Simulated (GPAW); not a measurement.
**Work function of NbGe2As4 monolayer at several levels**

Aim: the work function of both faces of NbGe2As4 monolayer, and its spread over functionals and bases.

Program: GPAW 26.7.0. Level of theory: GPAW, PAW setups; layer in a repeated cell with vacuum, relaxation of atoms and in-plane cell, in the first sound run; inputs show where later runs differ. Results are calculated unless marked as measured.

### Step 1. The starting structure

The cell holds 7 atoms: 4 As, 2 Ge and 1 Nb. Its edges and angles: a = 3.730 Å, b = 3.730 Å, c = 27.441 Å, α = 90.0°, β = 90.0°, γ = 120.0°. Vacuum lies along c.

### Step 2. Relaxation

The atoms are relaxed first, since the surface dipole, and with it the work function, follows the positions of the outer layers.

The input, run.py:

```python
import json
import numpy as np
from ase import Atoms
from ase.filters import FrechetCellFilter
from ase.optimize import BFGS
from gpaw import GPAW, PW

slab = Atoms(
    ['As', 'Ge', 'As', 'Nb', 'As', 'Ge', 'As'],
    positions=[
        [0.00000, 0.00000, 9.00000],
        [-0.00000, 2.15352, 9.86300],
        [-0.00000, 2.15352, 12.18300],
        [0.00000, 0.00000, 13.72043],
        [-0.00000, 2.15352, 15.25785],
        [-0.00000, 2.15352, 17.57785],
        [0.00000, 0.00000, 18.44085]],
    cell=[[3.73, 0.0, 0.0], [-1.865, 3.23027, 0.0], [0.0, 0.0, 27.4409]],
    pbc=[True, True, True],
    magmoms=[0.0, 0.0, 0.0, 1.0, 0.0, 0.0, 0.0])

slab.calc = GPAW(mode=PW(600), xc='PBE', kpts={'size': (9, 9, 1), 'gamma': True},
                 occupations={'name': 'fermi-dirac', 'width': 0.05}, nbands='200%',
                 convergence={'density': 1e-05}, maxiter=200,
                 symmetry={'tolerance': 1e-3}, txt='slab.txt')
result = {}
# The in-plane cell is free; stress needs a cell that repeats along all three vectors
path = []
opt = BFGS(FrechetCellFilter(slab, mask=[1, 1, 0, 0, 0, 1]), maxstep=0.2)
opt.attach(lambda: path.append((slab.get_potential_energy(), slab.positions.tolist(), slab.get_forces().tolist())))
result['relaxed'] = bool(opt.run(fmax=0.02, steps=45))
result['path'] = path
result['cell'] = slab.cell.tolist()
print('in-plane lattice', slab.cell.cellpar().round(4)[[0, 1, 5]])
energy = slab.get_potential_energy()
fermi = slab.calc.get_fermi_level()
v = slab.calc.get_electrostatic_potential().mean((0, 1)) - fermi
n = slab.calc.get_pseudo_density().mean((0, 1))
L = slab.cell[2, 2]
z = np.arange(len(v)) * L / len(v)
low, high = slab.positions[:, 2].min(), slab.positions[:, 2].max()
below, above = np.interp([low - 6.8, high + 6.8], z, v)
slopes = [np.interp(x, z, np.gradient(v, z)) for x in (low - 6.8, high + 6.8)]
eps = np.array([[slab.calc.get_eigenvalues(k, s) for k in range(len(slab.calc.get_ibz_k_points()))]
                for s in range(slab.calc.get_number_of_spins())]) - fermi
top, bottom = eps[eps < 0].max(), eps[eps > 0].min()
dipole = slab.get_dipole_moment()[2]
print(f'energy {energy:.4f} eV, Fermi level {fermi:.4f} eV, dipole {dipole:.5f} e A')
print(f'potential 6.8 A off the faces, from the Fermi level: lower {below:.4f} eV, upper {above:.4f} eV')
print(f'slope of the potential there: lower {slopes[0]:.5f}, upper {slopes[1]:.5f} eV/A')
print(f'nearest levels on the mesh: {top:.4f} and {bottom:.4f} eV')
print('magnetic moment', round(slab.get_magnetic_moment(), 3))
result.update(energy=energy, fermi=fermi, dipole=dipole, below=below, above=above, slopes=slopes, edges=[top, bottom],
              z=z.tolist(), v=v.tolist(), n=n.tolist(), positions=slab.positions.tolist(),
              forces=slab.get_forces(apply_constraint=False).tolist(), moments=slab.get_magnetic_moments().tolist())
json.dump(result, open('result.json', 'w'))
```

On the command line:

```bash
> OMP_NUM_THREADS=1 OPENBLAS_NUM_THREADS=1 python run.py
```

What it wrote:

```text
Step          Energy          fmax
BFGS:    0      -37.781010        3.009431
BFGS:    1      -38.161887        2.435038
BFGS:    2      -38.746715        0.893437
BFGS:    3      -38.769114        0.671849
BFGS:    4      -38.836013        0.565047
BFGS:    5      -38.878105        0.523771
BFGS:    6      -38.913273        0.350417
BFGS:    7      -38.923308        0.242233
BFGS:    8      -38.928350        0.197155
BFGS:    9      -38.931492        0.200041
BFGS:   10      -38.934044        0.180081
BFGS:   11      -38.937812        0.184971
BFGS:   12      -38.942364        0.182949
BFGS:   13      -38.945167        0.097087
BFGS:   14      -38.945912        0.022011
BFGS:   15      -38.945982        0.001737
in-plane lattice [  3.761   3.761 120.   ]
energy -38.9346 eV, Fermi level 0.1101 eV, dipole 0.00044 e A
potential 6.8 A off the faces, from the Fermi level: lower 5.0275 eV, upper 5.0297 eV
slope of the potential there: lower -0.00074, upper -0.00048 eV/A
nearest levels on the mesh: -0.0454 and 0.0022 eV
magnetic moment -0.0
```

Run time: 65 min. Hardware: 1 thread of Arm Neoverse V2, shared host; peak memory 0.87 GiB.

Numbers from this step:

```yaml
dipole_along_the_normal: 4.43e-4 e·Å
levels_nearest_the_fermi_level_on_the_mesh: -0.04535, 0.002155 eV from the Fermi level
sum_of_the_site_moments: 0 μB
```

The electrostatic potential energy of an electron (without an applied field's), less the Fermi level, planar mean oscillates, so the rows of the table below give means over windows of 1.8 Å about each position, cut where the curve ends. Its maxima inside the range that stand out by 2 % of the span (Å: eV): 9.2: -8.61, 11.1: 2.55, 12.9: -5.32, 14.6: -5.32, 16.4: 2.55, 18.3: -8.60. Its minima: 8.7: -13.1, 9.7: -12.6, 12.3: -11.7, 13.7: -15.5, 15.2: -11.7, 17.8: -12.6, 18.8: -13.1.

The electrostatic potential energy of an electron (without an applied field's), less the Fermi level, planar mean by z; means over each step:

| z (Å) | electrostatic potential energy of an electron (without an applied field's), less the Fermi level, planar mean (eV) |
| --- | --- |
| 0.90 | 5.03 |
| 2.70 | 5.03 |
| 4.50 | 5.02 |
| 6.30 | 4.86 |
| 8.10 | -4.42 |
| 9.90 | -6.86 |
| 11.70 | -3.88 |
| 13.50 | -9.87 |
| 15.30 | -5.92 |
| 17.10 | -4.03 |
| 18.90 | -7.49 |
| 20.70 | 4.47 |
| 22.50 | 5.03 |
| 24.30 | 5.03 |
| 26.10 | 5.03 |

The pseudo valence density, planar mean oscillates, so the rows of the table below give means over windows of 1 Å about each position, cut where the curve ends. Its maxima inside the range that stand out by 2 % of the span (Å: e/Å³): 8.2: 0.240, 9.3: 0.401, 10.3: 0.207, 11.8: 0.236, 13.7: 1.00, 15.6: 0.236, 17.2: 0.207, 18.2: 0.401, 19.2: 0.240. Its minima: 8.6: 0.168, 9.8: 0.0590, 11.0: 0.108, 12.2: 0.163, 15.3: 0.163, 16.5: 0.108, 17.7: 0.0590, 18.9: 0.168.

Table of pseudo valence density, planar mean by z; means over each step:

z (Å), pseudo valence density, planar mean (e/Å³) and a bar:
```
        4       0.00 
        5       0.00 
        6       0.00 
        7       0.03 #
        8       0.18 ########
        9       0.30 #############
       10       0.16 #######
       11       0.13 #####
       12       0.21 #########
       13       0.46 ###################
       14       0.71 ##############################
       15       0.27 ###########
       16       0.17 #######
       17       0.16 #######
       18       0.26 ###########
       19       0.22 #########
       20       0.08 ###
       21       0.01 
       22       0.00 
       23       0.00
```

The relaxation lowered the energy of the cell by 1.17 eV (energies extrapolated to zero smearing; the optimiser's log prints free energies). The largest force left on a free atom is 0.0017 eV/Å.

### Step 3. The slab's potential

The work function is the vacuum plateau of the electrostatic potential less the Fermi level; a dipole layer lets the two faces have plateaus of their own.

This step: GPAW, PAW setups; slab in vacuum (GPAW 26.7.0).

The cell differs from the one that the last finished run ended in (c 27.441 → 28.246 Å).

Edit run.py of step 2 so:

```diff
@@ -3,4 +3,2 @@
 from ase import Atoms
-from ase.filters import FrechetCellFilter
-from ase.optimize import BFGS
 from gpaw import GPAW, PW
@@ -11,25 +9,18 @@
         [0.00000, 0.00000, 9.00000],
-        [-0.00000, 2.15352, 9.86300],
-        [-0.00000, 2.15352, 12.18300],
-        [0.00000, 0.00000, 13.72043],
-        [-0.00000, 2.15352, 15.25785],
-        [-0.00000, 2.15352, 17.57785],
-        [0.00000, 0.00000, 18.44085]],
-    cell=[[3.73, 0.0, 0.0], [-1.865, 3.23027, 0.0], [0.0, 0.0, 27.4409]],
-    pbc=[True, True, True],
+        [-0.00000, 2.17144, 10.15501],
+        [-0.00000, 2.17144, 12.62836],
+        [-0.00000, 0.00000, 14.12319],
+        [-0.00000, 2.17144, 15.61801],
+        [-0.00000, 2.17144, 18.09136],
+        [-0.00000, -0.00000, 19.24636]],
+    cell=[[3.76104, 0.0, 0.0], [-1.88052, 3.25715, 0.0], [0.0, 0.0, 28.2464]],
+    pbc=[True, True, False],
     magmoms=[0.0, 0.0, 0.0, 1.0, 0.0, 0.0, 0.0])
 
-slab.calc = GPAW(mode=PW(600), xc='PBE', kpts={'size': (9, 9, 1), 'gamma': True},
+slab.calc = GPAW(mode=PW(400), xc='PBE', kpts={'size': (9, 9, 1), 'gamma': True},
                  occupations={'name': 'fermi-dirac', 'width': 0.05}, nbands='200%',
                  convergence={'density': 1e-05}, maxiter=200,
+                 poissonsolver={'dipolelayer': 'xy'},
                  symmetry={'tolerance': 1e-3}, txt='slab.txt')
 result = {}
-# The in-plane cell is free; stress needs a cell that repeats along all three vectors
-path = []
-opt = BFGS(FrechetCellFilter(slab, mask=[1, 1, 0, 0, 0, 1]), maxstep=0.2)
-opt.attach(lambda: path.append((slab.get_potential_energy(), slab.positions.tolist(), slab.get_forces().tolist())))
-result['relaxed'] = bool(opt.run(fmax=0.02, steps=45))
-result['path'] = path
-result['cell'] = slab.cell.tolist()
-print('in-plane lattice', slab.cell.cellpar().round(4)[[0, 1, 5]])
 energy = slab.get_potential_energy()
```

What it wrote:

```text
energy -38.9124 eV, Fermi level -0.0362 eV, dipole 0.00090 e A
potential 6.8 A off the faces, from the Fermi level: lower 5.0230 eV, upper 5.0339 eV
slope of the potential there: lower -0.00017, upper 0.00017 eV/A
nearest levels on the mesh: -0.0453 and 0.0021 eV
magnetic moment 0.0
```

The job ended after 3 min (1 thread; peak memory 0.37 GiB).

Numbers from this step:

```yaml
dipole_along_the_normal: 9.02e-4 e·Å
levels_nearest_the_fermi_level_on_the_mesh: -0.04533, 0.002064 eV from the Fermi level
upper_work_function: 5.034 eV
lower_work_function: 5.023 eV
```

The electrostatic potential energy of an electron (without an applied field's), less the Fermi level, planar mean oscillates, so the rows of the table below give means over windows of 1.78 Å about each position, cut where the curve ends. Its maxima inside the range that stand out by 2 % of the span (Å: eV): 9.6: -8.63, 11.4: 2.55, 13.3: -5.29, 15.0: -5.28, 16.8: 2.56, 18.6: -8.62. Its minima: 9.0: -13.0, 10.1: -12.6, 12.7: -11.7, 14.1: -15.5, 15.6: -11.7, 18.1: -12.6, 19.2: -13.0.

Table of electrostatic potential energy of an electron (without an applied field's), less the Fermi level, planar mean by z; means over each step:

| z (Å) | electrostatic potential energy of an electron (without an applied field's), less the Fermi level, planar mean (eV) |
| --- | --- |
| 0.89 | 5.02 |
| 2.67 | 5.02 |
| 4.45 | 5.02 |
| 6.23 | 4.98 |
| 8.01 | 0.161 |
| 9.79 | -10.3 |
| 11.57 | -0.767 |
| 13.35 | -9.91 |
| 15.13 | -8.95 |
| 16.91 | -0.508 |
| 18.69 | -10.8 |
| 20.47 | 2.12 |
| 22.25 | 5.01 |
| 24.03 | 5.03 |
| 25.81 | 5.03 |
| 27.59 | 5.03 |

The pseudo valence density, planar mean oscillates, so the rows of the table below give means over windows of 1 Å about each position, cut where the curve ends. Its maxima inside the range that stand out by 2 % of the span (Å: e/Å³): 8.6: 0.243, 9.6: 0.407, 10.7: 0.211, 12.1: 0.233, 14.0: 0.962, 16.1: 0.233, 17.6: 0.211, 18.6: 0.407, 19.7: 0.243. Its minima: 9.0: 0.170, 10.3: 0.0710, 11.3: 0.108, 12.6: 0.165, 15.7: 0.165, 16.9: 0.108, 18.0: 0.0710, 19.2: 0.170.

Table of pseudo valence density, planar mean by z; means over each step:

z (Å), pseudo valence density, planar mean (e/Å³) and a bar:
```
        5      0.000 
        6      0.001 
        7      0.009 
        8      0.113 ####
        9      0.248 ##########
       10      0.224 #########
       11      0.148 ######
       12      0.183 #######
       13      0.301 ############
       14      0.761 ##############################
       15      0.387 ###############
       16      0.197 ########
       17      0.133 #####
       18      0.179 #######
       19      0.286 ###########
       20      0.158 ######
       21      0.018 #
       22      0.001 
       23      0.000
```

The potential is flat to 1.7e-4 eV/Å where it is read, so the vacuum is wide enough.

### Step 4. Self-consistent run: xc = "RPBE"

The same geometry under RPBE, to see how far the functional moves the levels against the vacuum.

Edit run.py of step 3 so:

```diff
@@ -19,3 +19,3 @@
 
-slab.calc = GPAW(mode=PW(400), xc='PBE', kpts={'size': (9, 9, 1), 'gamma': True},
+slab.calc = GPAW(mode=PW(400), xc='RPBE', kpts={'size': (9, 9, 1), 'gamma': True},
                  occupations={'name': 'fermi-dirac', 'width': 0.05}, nbands='200%',
```

What it wrote:

```text
energy -36.4266 eV, Fermi level 0.0760 eV, dipole 0.00090 e A
potential 6.8 A off the faces, from the Fermi level: lower 4.9185 eV, upper 4.9293 eV
slope of the potential there: lower -0.00017, upper 0.00017 eV/A
nearest levels on the mesh: -0.0086 and 0.0378 eV
magnetic moment 0.104
```

It took 3.1 min on 1 thread; peak memory 0.37 GiB.

Numbers from this step:

```
dipole along the normal                    : 8.97e-4 e·Å
levels nearest the Fermi level on the mesh : -0.008556, 0.03777 eV from the Fermi level
upper work function                        : 4.929 eV
lower work function                        : 4.918 eV
site moments                               : 5.22e-4, 9.48e-4, -0.002781, 0.06663, -0.002781, 9.48e-4, 5.22e-4 μB
sum of the site moments                    : 0.06401 μB
```

The electrostatic potential energy of an electron (without an applied field's), less the Fermi level, planar mean oscillates, so the rows of the table below give means over windows of 1.78 Å about each position, cut where the curve ends. Its maxima inside the range that stand out by 2 % of the span (Å: eV): 9.6: -8.76, 11.4: 2.42, 13.3: -5.39, 15.0: -5.39, 16.8: 2.42, 18.6: -8.75. Its minima: 9.0: -13.2, 10.1: -12.8, 12.7: -11.8, 14.1: -15.6, 15.6: -11.8, 18.1: -12.8, 19.2: -13.1.

The electrostatic potential energy of an electron (without an applied field's), less the Fermi level, planar mean by z; means over each step:

```
z (Å)  electrostatic potential energy of an electron (without an applied field's), less the Fermi level, planar mean (eV)
 0.89                                                                                                                4.92
 2.67                                                                                                                4.92
 4.45                                                                                                                4.92
 6.23                                                                                                                4.87
 8.01                                                                                                              0.0491
 9.79                                                                                                               -10.4
11.57                                                                                                              -0.903
13.35                                                                                                               -10.0
15.13                                                                                                               -9.05
16.91                                                                                                              -0.647
18.69                                                                                                               -10.9
20.47                                                                                                                2.01
22.25                                                                                                                4.91
24.03                                                                                                                4.93
25.81                                                                                                                4.93
27.59                                                                                                                4.93
```

The pseudo valence density, planar mean oscillates, so the rows of the table below give means over windows of 1 Å about each position, cut where the curve ends. Its maxima inside the range that stand out by 2 % of the span (Å: e/Å³): 8.6: 0.243, 9.6: 0.406, 10.7: 0.210, 12.1: 0.232, 14.0: 0.963, 16.1: 0.232, 17.6: 0.210, 18.6: 0.406, 19.7: 0.243. Its minima: 9.0: 0.170, 10.3: 0.0718, 11.3: 0.108, 12.6: 0.166, 15.7: 0.166, 16.9: 0.108, 18.0: 0.0718, 19.2: 0.170.

The pseudo valence density, planar mean by z; means over each step:

z (Å), pseudo valence density, planar mean (e/Å³) and a bar:
```
        5      0.000 
        6      0.001 
        7      0.009 
        8      0.113 ####
        9      0.248 ##########
       10      0.224 #########
       11      0.148 ######
       12      0.183 #######
       13      0.301 ############
       14      0.761 ##############################
       15      0.387 ###############
       16      0.197 ########
       17      0.133 #####
       18      0.179 #######
       19      0.286 ###########
       20      0.158 ######
       21      0.018 #
       22      0.001 
       23      0.000
```

Force by atom:

| atom | x (eV/Å) | y (eV/Å) | z (eV/Å) | size |
| --- | --- | --- | --- | --- |
| As1 | 0.000 | 0.000 | -0.143 | 0.143 |
| Ge2 | 0.000 | 0.000 | 0.009 | 0.009 |
| As3 | 0.000 | 0.000 | -0.060 | 0.060 |
| Nb4 | 0.000 | 0.000 | 0.000 | 0.000 |
| As5 | 0.000 | 0.000 | 0.060 | 0.060 |
| Ge6 | 0.000 | 0.000 | -0.009 | 0.009 |
| As7 | 0.000 | 0.000 | 0.143 | 0.143 |

The upper face's work function is 4.929 eV, against 5.034 eV in the first plane-wave PBE run at this geometry.

### Step 5. Self-consistent run: xc = "revPBE"

The same geometry under revPBE, to see how far the functional moves the levels against the vacuum.

Edit run.py of step 4 so:

```diff
@@ -19,3 +19,3 @@
 
-slab.calc = GPAW(mode=PW(400), xc='RPBE', kpts={'size': (9, 9, 1), 'gamma': True},
+slab.calc = GPAW(mode=PW(400), xc='revPBE', kpts={'size': (9, 9, 1), 'gamma': True},
                  occupations={'name': 'fermi-dirac', 'width': 0.05}, nbands='200%',
```

What it wrote:

```text
energy -36.8118 eV, Fermi level 0.0563 eV, dipole 0.00090 e A
potential 6.8 A off the faces, from the Fermi level: lower 4.9241 eV, upper 4.9349 eV
slope of the potential there: lower -0.00017, upper 0.00017 eV/A
nearest levels on the mesh: -0.0148 and 0.0183 eV
magnetic moment 0.045
```

The job ended after 3.5 min (1 thread; peak memory 0.38 GiB).

Numbers from this step:

```yaml
dipole_along_the_normal: 8.98e-4 e·Å
levels_nearest_the_fermi_level_on_the_mesh: -0.01477, 0.01830 eV from the Fermi level
upper_work_function: 4.935 eV
lower_work_function: 4.924 eV
site_moments: 2.28e-4, 4.09e-4, -0.001142, 0.02863, -0.001142, 4.09e-4, 2.28e-4 μB
sum_of_the_site_moments: 0.02762 μB
```

The upper face's work function is 4.935 eV, against 5.034 eV in the first plane-wave PBE run at this geometry.

### Step 6. OptPBE vdW: xc = "optPBE-vdW"

The same geometry under optPBE-vdW, to see how far the functional moves the levels against the vacuum (the van der Waals functionals take revPBE setups).

Edit run.py of step 5 so:

```diff
@@ -19,3 +19,3 @@
 
-slab.calc = GPAW(mode=PW(400), xc='revPBE', kpts={'size': (9, 9, 1), 'gamma': True},
+slab.calc = GPAW(mode=PW(400), xc='optPBE-vdW', kpts={'size': (9, 9, 1), 'gamma': True},
                  occupations={'name': 'fermi-dirac', 'width': 0.05}, nbands='200%',
```

What it wrote:

```text
energy -121.3081 eV, Fermi level -0.1385 eV, dipole 0.00090 e A
potential 6.8 A off the faces, from the Fermi level: lower 5.2129 eV, upper 5.2237 eV
slope of the potential there: lower -0.00017, upper 0.00017 eV/A
nearest levels on the mesh: -0.0031 and 0.1456 eV
magnetic moment 0.0
```

It took 3.2 min on 1 thread; peak memory 0.6 GiB.

Numbers from this step:

| Item | Value |
| --- | --- |
| levels nearest the Fermi level on the mesh | -0.003062, 0.1456 eV from the Fermi level |
| upper work function | 5.224 eV |
| lower work function | 5.213 eV |
| sum of the site moments | 0 μB |

The upper face's work function is 5.224 eV, against 5.034 eV in the first plane-wave PBE run at this geometry.

(Part 1 of 2 ends here.)

[Logs are printed without paths, hosts, clocks, repeated set-up lines and the standing remarks that a program may print on its own settings, such as how far it seeks lower states.]

[Hosts, paths, dates, database ids (printed as entryN), source tags and the programs' standing remarks are cut or masked in the printed files.]
